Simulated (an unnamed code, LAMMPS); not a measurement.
# Ionic liquid ethylpyridinium dicyanamide with Li salt at 400 K (98 atoms): cheaper and dearer calculations compared, part 3 of 4

One fixed geometry of ionic liquid ethylpyridinium dicyanamide with Li salt at 400 K (98 atoms) is solved on a ladder of settings. A setting counts as converged where the r.m.s. difference of forces stays under 1 % of the r.m.s. force.

unnamed code; Kohn-Sham DFT, PBE+D4, PAW (set soft_2), plane waves.

The cell: 38 C, 19 N, 40 H and 1 Li. The network of contacts between molecules at the start is that of the classical potential that made the cell. The density was typed from a rule of thumb and may lie off the real one at this temperature. Sampling is at Γ alone, for a cell whose shortest periodic width is 11 Å.

So far. Step 6 (Charge +1 (smearing 0.025 eV, spin polarised)): Forces differ from the reference by 49 meV/Å r.m.s., 2.9 % of their size. It took 3.5 times the reference's time (shared host, so rough). The charged cell sits on a uniform background, and 4 levels, counted over both spins, are partly filled, with a moment of 1.00 μB; smearing, self-interaction or a start without moments can each leave the charge so.

## 8. Cutoff 200 eV

A lower cutoff means fewer plane waves; the question is what that does to the forces. It goes from 420 to 200 eV.

This step: Kohn-Sham DFT, PBE+D4, PAW (set soft_2), plane waves (unnamed code).

File input.yaml:

```yaml
crystal:
  lattice:
    - [10.51987, 0.0, 0.0]
    - [0.0, 10.51987, 0.0]
    - [0.0, 0.0, 10.51987]
  atoms:
    [... the 98 atom lines of step 3 ...]
kpoints:
  mp_grid: { grid: [1, 1, 1] }
hamiltonian:
  xc: pbe
  dispersion: d4
scf:
  occupations: { method: fixed }
output:
  forces: true
  stress: true
  populations: intrinsic
  dos:
    method: { smearing: { sigma: 0.1 } }
    de: 0.1
    projected: { site_lists: { C: [C], H: [H], Li: [Li], "N": ["N"] } }
  eigenvalues: true
basis:
  ecutwfc: "200 eV"
```

On the command line:

```bash
$ dft run input.yaml --threads 4 --pin off --max-ram 8192MiB --backend cpu --events-out ev --progress --plain --runs-dir out
```

Numbers of over 12 decimals in the logs are rounded to 6 here.

The program printed:

```text
[...]
Crystal: 98 atoms, lattice volume = 1164.209 Å³
Basis set: ecut = 200 eV, 7497 PW (Γ), exchange–correlation on 100×100×100 points (8 copies of the dense FFT grid, shifted against one another)
Bands: 243, of which v1, the nominal top of the filled ones, is band 145 counted from 1 (144 counted from 0)
Symmetry: 1 space group operations
[...]
k-points: 1
[...]
SCF iter   1: F=—  HF=-17535.042876 eV  |F-HF|=—  |Δ(HF+E_count)|=         —  Δρ=5.27e-2  dr2=1.43e1  ethr=1.77e-3  ⟨swp⟩=4.0  Hψ=831  notcnv=0  defer=93
[...]
SCF iter  12: F=-17531.120257 eV  HF=-17531.120257 eV  |F-HF|=5.78e-9  |Δ(HF+E_count)|=   3.37e-9  Δρ=1.14e-6  dr2=1.85e-8  ethr=3.45e-11  ⟨swp⟩=15.0  Hψ=1788  notcnv=0
SCF 1 converged in 12 iterations: F = -17531.120257 eV  dr2 = 1.85e-8
[...]
SCF converged after 12 iterations
Free energy (F): -17531.120257 eV
[...]
Internal energy: -17531.120257 eV  (E = F + TS)
E sigma→0 (E₀):  -17531.120257 eV
Fermi energy:    0.485549 eV
[...]
--- Forces (eV/Å), atoms counted from 1 ---
  atom   1  C      1.05828492     0.97846301     0.06618945
  atom   2  C     -2.21285296     0.38190878     0.69039753
  atom   3  N      0.55797247     1.32474749     0.34255644
  atom   4  C      0.69833615     0.98994435    -1.50099980
  atom   5  C     -1.31345110     2.08442820     3.50689163
  atom   6  C      0.35350835     0.19466776    -2.72303212
  atom   7  C     -0.13035521    -2.47559012     0.19586340
  atom   8  C      0.07935083     3.20398554    -0.74074682
  atom   9  H      0.34468696    -0.94325836    -0.57362526
  atom  10  H      0.07785649    -0.54423053     0.99977009
  atom  11  H      0.19153241    -0.44659524    -0.22345334
  atom  12  H      0.56205553     0.42557874    -0.09392455
  atom  13  H     -0.93257798    -1.04555194     0.17823306
  atom  14  H      0.04914577    -0.27527625     0.06768224
[...]
atom  97  N     -2.30786927     2.37734155     0.50940895
  atom  98  Li    -0.76887356     0.01643974    -0.06068129
  max |Σ_I F_I| component: 4.64e-4 eV/Å
--- Stress (GPa, compression-positive) ---
        2.627118       0.996841      -0.227748
        0.996840       1.677855       0.692427
       -0.227750       0.692427       4.474456
  P = ⅓ Tr σ = 2.9265 GPa (29.265 kbar)
--- Band table (eV) ---
[...]
--- intrinsic populations: 98 sites ---
  site symbol       q [e]
     0      C      4.5385
     1      C      4.2213
     2      N      4.9782
[...]
97     Li      2.2532
  spilling = -0.000000 (of n_electrons = 290.000000)
```

It took 3.8 s on 4 threads of Intel Xeon Platinum 8488C (Sapphire Rapids), shared host; peak memory 0.64 GiB.

Forces differ from the reference by 698 meV/Å r.m.s., 42 % of their size, far over a tolerance of 1 %; the energy by +1360 meV/atom, the pressure by +2.4 GPa and the gap by +0.057 eV. The setting is coarser than the default on purpose.

## 9. Functional HSE06+D4

HSE06 mixes in a quarter of exact exchange at short range, which counters self-interaction, at a higher cost. Besides, the parameters of the dispersion term change with the functional.

This step: Kohn-Sham DFT, HSE06+D4, PAW (set soft_2), plane waves (unnamed code).

input.yaml: that of step 8 with these lines changed.

```diff
@@ -10,3 +10,3 @@
 hamiltonian:
-  xc: pbe
+  xc: hse06
   dispersion: d4
@@ -17,3 +17,3 @@
   stress: true
-  populations: intrinsic
+  populations: true
   dos:
@@ -23,3 +23 @@
   eigenvalues: true
-basis:
-  ecutwfc: "200 eV"
```

The program printed:

```text
Warning: output.stress: scf.convergence.dr2_threshold = 1e-7 eV (the SCF's general default) is looser than the 1.6e-9 eV advised for a printed stress (1e-10 eV for each atom of the cell: 98, of which 16 are counted). What an SCF threshold leaves in a stress goes as its square root, and in the free energy as the threshold itself, and one threshold admits the most on a small cell: [...]
Warning: output.stress: scf.exx.energy_threshold = 1e-6 eV is looser than the 1.6e-7 eV advised for a stress under a hybrid functional (1e-8 eV for each atom of the cell: 98, of which 16 are counted). Every SCF of the exchange loop can meet its threshold on dr2 while the loop round them stops early: [...]
exact exchange: scf.exx.singularity resolves to wigner_seitz, which cuts the screened interaction at the faces of the exchange supercell's Wigner-Seitz cell, so that each pair interacts once, at the shortest of its separations (the periodic images that this leaves out come, [...]
[...]
davidson cushion auto → on  (no smearing: the cushion is to keep the highest requested band from converging to the state above it; pin scf.eigensolver.cushion to override)
Crystal: 98 atoms, lattice volume = 1164.209 Å³
Basis set: ecut = 420 eV, 22887 PW (Γ), exchange–correlation on 144×144×144 points (8 copies of the dense FFT grid, shifted against one another)
Bands: 243, of which v1, the nominal top of the filled ones, is band 145 counted from 1 (144 counted from 0)
Symmetry: 1 space group operations
[...]
k-points: 1
[...]
SCF iter   1: F=—  HF=-17664.075418 eV  |F-HF|=—  |Δ(HF+E_count)|=         —  Δρ=6.78e-3  dr2=1.19e0  ethr=1.77e-3  ⟨swp⟩=10.0  Hψ=1326  notcnv=0
[...]
SCF iter   6: F=—  HF=-17663.688494 eV  |F-HF|=—  |Δ(HF+E_count)|=   9.47e-5  Δρ=2.15e-4  dr2=3.09e-4  ethr=1.06e-7  ⟨swp⟩=5.0  Hψ=1258  notcnv=0
SCF iter   7: F=-17663.688675 eV  HF=-17663.688670 eV  |F-HF|=4.70e-6  |Δ(HF+E_count)|=   1.76e-4  Δρ=1.01e-4  dr2=8.15e-5  ethr=1.06e-7  ⟨swp⟩=3.0  Hψ=628  notcnv=0
SCF 1 stopped early in 7 iterations: F = -17663.688675 eV  dr2 = 8.15e-5
[...]
Exchange kernel: α = 0.2500, screened, ω = 0.2079 Å⁻¹, Wigner–Seitz truncation, v(0) = 929.3491 eV·Å³, q-mesh 1×1×1, nearest image of the exchange supercell L = 10.52 Å, pair-density grid 54×54×54, without the augmentation charges, whose exchange is taken in its separable form (sized by the pseudopotential files, 72×72×72 at the most)
Frozen-core exchange: fock
SCF iter   1: F=—  HF=-17661.018339 eV  |F-HF|=—  |Δ(HF+E_count)|=         —  Δρ=6.66e-3  dr2=3.31e-1  ethr=2.81e-7  ⟨swp⟩=11.0  Hψ=1612  notcnv=0
[...]
SCF iter   8: F=—  HF=-17660.986015 eV  |F-HF|=—  |Δ(HF+E_count)|=   3.84e-4  Δρ=7.67e-5  dr2=5.61e-5  ethr=5.74e-9  ⟨swp⟩=5.0  Hψ=983  notcnv=0
SCF iter   9: F=-17660.985992 eV  HF=-17660.986001 eV  |F-HF|=9.17e-6  |Δ(HF+E_count)|=   1.36e-5  Δρ=3.50e-5  dr2=2.30e-5  ethr=5.74e-9  ⟨swp⟩=4.0  Hψ=749  notcnv=0
SCF 2 stopped early in 9 iterations: F = -17660.985992 eV  dr2 = 2.30e-5
  Residual-converged pass: ⟨swp⟩=3.0  Hψ=578  notcnv=0  max |occ|·‖R‖ = 4.3e-6 eV (tolerance 6.7e-6 eV)  dr2=2.31e-5  dr2_onsite=4.20e-7  max |Δocc| = 0.0e0
[...]
hybrid outer 1: dexx = +9.690e-2 eV, tail = 9.53e-5 eV
[...]
Frozen-core exchange: fock
SCF iter   1: F=—  HF=-17660.985579 eV  |F-HF|=—  |Δ(HF+E_count)|=         —  Δρ=4.16e-5  dr2=2.07e-5  ethr=1.64e-7  ⟨swp⟩=7.0  Hψ=634  notcnv=0
[...]
SCF iter   6: F=—  HF=-17660.985577 eV  |F-HF|=—  |Δ(HF+E_count)|=   1.01e-7  Δρ=2.11e-6  dr2=4.46e-8  ethr=4.64e-12  ⟨swp⟩=12.0  Hψ=933  notcnv=0
SCF iter   7: F=-17660.985577 eV  HF=-17660.985577 eV  |F-HF|=4.53e-9  |Δ(HF+E_count)|=   5.18e-9  Δρ=8.64e-7  dr2=6.43e-9  ethr=4.64e-12  ⟨swp⟩=12.0  Hψ=788  notcnv=0
SCF 3 converged in 7 iterations: F = -17660.985577 eV  dr2 = 6.43e-9
[...]
hybrid outer 2: dexx = +2.907e-6 eV, tail = 1.78e-8 eV, Δε = 1.88e-3 eV (about 3.18e-5 eV left of the loop's levels), ΔF = 5.38e-3 eV/Å (tail 2.24e-4)
hybrid SCF converged: 2 outer / 16 inner (+7 warm-up), last move |dexx| = 2.91e-6 eV, tail = 1.78e-8 eV
Stability not checked: this state was not tested for a lower state beside it, because the functional holds exact exchange (a hybrid, or Hartree-Fock), whose exchange loop this test does not read (fock_operator; see scf.lower_state_search)
Free energy (F): -17660.985577 eV
Frozen-core exchange: fock
[...]
Internal energy: -17660.985577 eV  (E = F + TS)
E sigma→0 (E₀):  -17660.985577 eV
Fermi energy:    -0.557516 eV
[...]
Σ components = -17660.985577   (vs F -17660.985577, Δ=0.00e0)
--- Forces (eV/Å), atoms counted from 1 ---
  atom   1  C      0.00052310     2.15134557     0.04995475
  atom   2  C     -1.12634940     0.63384046    -0.70382833
  atom   3  N      0.73367117     0.87161675     1.10891328
  atom   4  C      1.09437450     0.62882052    -2.99514260
[...]
atom  98  Li    -0.74465897     0.00753892    -0.07160137
  max |Σ_I F_I| component: 2.80e-5 eV/Å
--- Stress (GPa, compression-positive) ---
       -0.682292       0.608138       0.514163
        0.608136      -3.909293       0.145073
        0.514161       0.145072      -1.830631
  P = ⅓ Tr σ = -2.1407 GPa (-21.407 kbar)
--- Band table (eV) ---
[...]
--- Löwdin populations: 98 sites ---
  site symbol       q [e]
     0      C      4.4585
     1      C      4.1559
     2      N      4.9289
[...]
97     Li      2.2568
  spilling = 0.013903 (of n_electrons = 290.000000)
```

Wall time 84 s (4 threads); peak memory 2.6 GiB.

The program notes that the exchange threshold is loose for the stress and the SCF threshold is loose for the stress.

Forces differ from the reference by 394 meV/Å r.m.s., 24 % of their size; the pressure by -2.7 GPa and the gap by +1.3 eV. It took 84 s and 23 cycles; the reference's time can't be set against it, since the two runs asked for unlike analyses.

Numbers from this run:

| Item | Value |
| --- | --- |
| free energy | -17660.9856 eV |
| free energy per atom | -180.2141 eV/atom |
| SCF cycles | 23 |
| pressure | -2.141 GPa |
| r.m.s. force component | 1.563 eV/Å |
| longest force | 7.301 eV/Å |
| Fermi energy | -0.5575 eV |
| gap (highest filled to lowest empty level) | 2.863 eV |
| spilling of the projection | 0.0139 |

Length of the force by element and coordination:

```csv
element,coordination,atoms,mean length of the force (eV/Å),spread,least,most
C,all,38,2.95,1.78,0.597,7.30
C,2,9,4.83,2.12,0.998,7.30
C,3,21,2.43,1.19,0.597,4.98
C,4,8,2.20,0.956,1.09,3.81
H,all,40,1.24,0.643,0.230,3.03
Li,all,1,0.748,0,0.748,0.748
N,all,19,2.75,1.54,0.501,5.34
N,1,7,1.90,0.664,0.501,2.59
N,2,7,3.52,1.87,0.607,5.34
N,3,5,2.87,1.30,1.59,5.16
```

Löwdin charges by element and coordination (they lack the spilled electrons, 0.041 e an atom on average):

```csv
element,coordination,atoms,mean charge (e),spread,least,most
C,all,38,-0.0112,0.216,-0.467,0.311
C,2,9,0.279,0.0174,0.245,0.311
C,3,21,-0.0225,0.0783,-0.121,0.204
C,4,8,-0.308,0.151,-0.467,-0.147
H,all,40,0.228,0.0191,0.183,0.263
Li,all,1,0.743,0,0.743,0.743
N,all,19,-0.285,0.199,-0.473,0.100
N,1,7,-0.349,0.0266,-0.400,-0.310
N,2,7,-0.408,0.0518,-0.473,-0.337
N,3,5,-0.0215,0.223,-0.467,0.100
```

States in the cell by windows of 1 eV, zero at the Fermi level; the larger projections on atomic orbitals stand beside the total:

```csv
from (eV),to (eV),total,C p,N p,H s,C s,N s
-18,-17,9.9,4.0,0.4,0.2,1.3,3.8
-17,-16,10.2,1.9,1.6,0.8,4.7,1.1
-16,-15,7.9,0.9,0.8,1.6,4.4,0.1
-15,-14,0.0,0.0,0.0,0.0,0.0,0.0
-14,-13,12.1,4.3,1.9,1.7,3.9,0.1
-13,-12,6.2,2.1,0.7,1.1,2.0,0.1
-12,-11,5.7,2.1,0.4,1.3,1.7,0.1
-11,-10,0.3,0.2,0.0,0.1,0.0,0.0
-10,-9,17.8,8.5,3.9,2.2,2.4,0.4
-9,-8,16.0,8.1,3.6,2.0,1.7,0.2
-8,-7,21.0,12.1,2.7,4.7,0.9,0.1
-7,-6,11.1,7.3,1.0,2.5,0.1,0.0
-6,-5,28.8,15.2,6.7,4.2,0.4,1.8
-5,-4,39.6,18.4,12.2,5.4,0.3,2.8
-4,-3,26.5,10.7,11.3,1.9,0.2,2.0
-3,-2,23.9,13.6,8.9,0.3,0.2,0.6
-2,-1,7.2,1.3,4.9,0.0,0.1,0.7
-1,0,9.1,0.1,8.8,0.0,0.0,0.0
0,1,0.9,0.0,0.9,0.0,0.0,0.0
1,2,0.0,0.0,0.0,0.0,0.0,0.0
2,3,2.9,2.1,0.6,0.0,0.0,0.0
3,4,9.0,7.3,1.2,0.1,0.1,0.0
4,5,4.6,3.8,0.1,0.2,0.1,0.0
```

With fixed occupations the program's Fermi level is the highest filled level; weight inside the gap is the broadening of levels at its edges.

Between -26 and -18 eV lie 34 more states.

The levels nearest the highest filled one (over half full), pooled over k-points and spins:

```csv
level less the highest filled one (eV),occupation
-1.66,2
-0.564,2
-0.338,2
-0.245,2
-0.148,2
0,2
2.86,0
3.02,0
3.20,0
3.36,0
3.84,0
3.99,0
```

## 10. Support functions high

With localised support functions most steps grow linearly with size, though the diagonalisation grows faster unless the density matrix is cut; this run measures error and cost at this size.

This step: Kohn-Sham DFT, PBE+D4, PAW (set soft_2), localised support functions (high) (unnamed code).

input.yaml, the sections that differ from step 9:

```yaml
hamiltonian:
  xc: pbe
  dispersion: d4
scf:
  occupations: { method: fixed }
  eigensolver: { kind: { support_functions: { accuracy: high } } }
  max_iter: 150
output:
  forces: true
  stress: true
  populations: true
  dos:
    method: { smearing: { sigma: 0.08 } }
    de: 0.1
    projected: { site_lists: { C: [C], H: [H], Li: [Li], "N": ["N"] } }
  eigenvalues: true
# crystal, kpoints: as in step 9
```

The program printed:

```text
Warning: scf.eigensolver.kind.support_functions: disabling space-group detection — the functions' gradient is summed over unrotated k-points, so no spatial operation reduces the k-mesh or symmetrises the density; time reversal is kept, so that k and −k are solved as one point where they differ and the mesh holds both, and exact exchange and, on two spinor components, a DFT+U term hold to it where the run has them: [...]
settings of this run that can trade accuracy for cost: scf.eigensolver.kind.support_functions [...]
[...]
Crystal: 98 atoms, lattice volume = 1164.209 Å³
Basis set: ecut = 420 eV, 22887 PW (Γ), exchange–correlation on 180×180×180 points (8 copies of the dense FFT grid, shifted against one another)
Bands: 174, of which v1, the nominal top of the filled ones, is band 145 counted from 1 (144 counted from 0)
Symmetry: 1 space group operations
k-points: 1
[...]
SCF iter   1: F=—  HF=-17687.046435 eV  |F-HF|=—  |Δ(HF+E_count)|=         —  Δρ=1.05e-1  dr2=1.41e2  ethr=1.00e-1
[...]
SCF iter  19: F=—  HF=-17664.745640 eV  |F-HF|=—  |Δ(HF+E_count)|=   9.09e-5  Δρ=5.17e-7  dr2=5.46e-9  ethr=7.80e-12  κ⁻¹=1.6e-4(r=7)
SCF iter  20: F=-17664.745699 eV  HF=-17664.745699 eV  |F-HF|=1.27e-10  |Δ(HF+E_count)|=   5.94e-5  Δρ=2.28e-7  dr2=1.19e-9  ethr=1.88e-12
SCF 1 converged in 20 iterations: F = -17664.746264 eV  dr2 = 1.19e-9
[...]
output.dos: on the support functions the solved levels are converged up to 4.946 eV from the Fermi level, so that the curves end at 4.397 eV, below the run's highest bands: a larger scf.n_extra_bands or scf.max_iter (beside forces or a stress its default or more) can extend them
SCF converged after 20 iterations
[...]
Free energy (F): -17664.746264 eV
[...]
Internal energy: -17664.746264 eV  (E = F + TS)
E sigma→0 (E₀):  -17664.746264 eV
Fermi energy:    0.289982 eV
[...]
Σ components = -17664.746264   (vs F -17664.746264, Δ=0.00e0)
--- Forces (eV/Å), atoms counted from 1 ---
  atom   1  C      0.01821706     2.03472687     0.02105012
  atom   2  C     -0.98295548     0.59953255    -0.54083967
  atom   3  N      0.62700845     0.66653353     1.22804752
  atom   4  C      1.00053897     0.95478474    -2.67740196
[...]
atom  98  Li    -0.71894388     0.01868183    -0.06526464
  max |Σ_I F_I| component: 2.28e-4 eV/Å
--- Stress (GPa, compression-positive) ---
        0.971267       1.133315       0.056624
        1.133314      -0.756275       0.538182
        0.056622       0.538181       1.376220
  P = ⅓ Tr σ = 0.5304 GPa (5.304 kbar)
--- Band table (eV) ---
[...]
--- Löwdin populations: 98 sites ---
  site symbol       q [e]
     0      C      4.4654
     1      C      4.1671
     2      N      4.9099
[...]
97     Li      2.2655
  spilling = 0.013578 (of n_electrons = 290.000000)
[...]
```

Wall time 3.4 min (4 threads); peak memory 5.1 GiB; 13 min of CPU time.

The program notes that the band table was not solved further than the SCF left it and it switched symmetry off.

Keys that differ from the reference: support_functions.accuracy = "high" and scf.max_iter = 150.

Forces differ from the reference by 5.8 meV/Å r.m.s., 0.35 % of their size, within a tolerance of 1 %; the energy by -3.7 meV/atom and the pressure by -0.031 GPa. It took 3.4 min and 20 cycles; the reference's time can't be set against it, since the two runs asked for unlike analyses.

## 11. Support functions low

With localised support functions most steps grow linearly with size, though the diagonalisation grows faster unless the density matrix is cut; this run measures error and cost at this size.

This step: Kohn-Sham DFT, PBE+D4, PAW (set soft_2), localised support functions (low) (unnamed code).

input.yaml, the sections that differ from step 10:

```yaml
scf:
  occupations: { method: fixed }
  eigensolver: { kind: { support_functions: { accuracy: low } } }
  max_iter: 150
output:
  forces: true
  stress: true
  populations: true
  dos:
    method: { smearing: { sigma: 0.1 } }
    de: 0.1
    projected: { site_lists: { C: [C], H: [H], Li: [Li], "N": ["N"] } }
  eigenvalues: true
# crystal, kpoints, hamiltonian: as in step 10
```

The program printed:

```text
[...]
Crystal: 98 atoms, lattice volume = 1164.209 Å³
Basis set: ecut = 420 eV, 22887 PW (Γ), exchange–correlation on 144×144×144 points (8 copies of the dense FFT grid, shifted against one another)
Bands: 174, of which v1, the nominal top of the filled ones, is band 145 counted from 1 (144 counted from 0)
Symmetry: 1 space group operations
k-points: 1
[...]
SCF iter   1: F=—  HF=-17686.610742 eV  |F-HF|=—  |Δ(HF+E_count)|=         —  Δρ=1.05e-1  dr2=1.40e2  ethr=1.00e-1
[...]
SCF iter  12: F=—  HF=-17664.736392 eV  |F-HF|=—  |Δ(HF+E_count)|=   8.43e-4  Δρ=3.06e-5  dr2=3.10e-5  ethr=3.29e-8  κ⁻¹=4.8e-5(r=7)
SCF iter  13: F=-17664.737637 eV  HF=-17664.737644 eV  |F-HF|=7.23e-6  |Δ(HF+E_count)|=   1.25e-3  Δρ=2.23e-5  dr2=1.32e-5  ethr=1.07e-8
SCF 1 converged in 13 iterations: F = -17664.744727 eV  dr2 = 1.32e-5
[...]
SCF converged after 13 iterations
[...]
Free energy (F): -17664.744727 eV
[...]
Internal energy: -17664.744727 eV  (E = F + TS)
E sigma→0 (E₀):  -17664.744727 eV
Fermi energy:    0.289606 eV
[...]
Σ components = -17664.744727   (vs F -17664.744727, Δ=0.00e0)
--- Forces (eV/Å), atoms counted from 1 ---
  atom   1  C      0.01813077     2.03415358     0.02121050
  atom   2  C     -0.98355322     0.59986608    -0.54002221
  atom   3  N      0.62732628     0.66714197     1.22746146
  atom   4  C      1.00064428     0.95346868    -2.67712701
[...]
atom  98  Li    -0.71901409     0.01806368    -0.06549689
  max |Σ_I F_I| component: 2.17e-3 eV/Å
--- Stress (GPa, compression-positive) ---
        0.974301       1.131702       0.057443
        1.131700      -0.755405       0.537027
        0.057436       0.537025       1.376772
  P = ⅓ Tr σ = 0.5319 GPa (5.319 kbar)
--- Band table (eV) ---
[...]
--- Löwdin populations: 98 sites ---
  site symbol       q [e]
     0      C      4.4653
     1      C      4.1671
     2      N      4.9099
[...]
97     Li      2.2656
  spilling = 0.013580 (of n_electrons = 290.000000)
[...]
```

Wall time 64 s (4 threads); peak memory 1.9 GiB; 4 min of CPU time.

Keys that differ from the reference: support_functions.accuracy = "low" and scf.max_iter = 150.

Forces differ from the reference by 6.0 meV/Å r.m.s., 0.36 % of their size, within a tolerance of 1 %; the energy by -3.7 meV/atom and the pressure by -0.029 GPa. It took 64 s and 13 cycles; the reference's time can't be set against it, since the two runs asked for unlike analyses.

[end of part 3 of 4]

[Logs are printed without paths, hosts, clocks, repeated set-up lines and the standing remarks that a program may print on its own settings, such as how far it seeks lower states.]

[Hosts, paths, dates, database ids (printed as entryN), source tags and the programs' standing remarks are cut or masked in the printed files.]
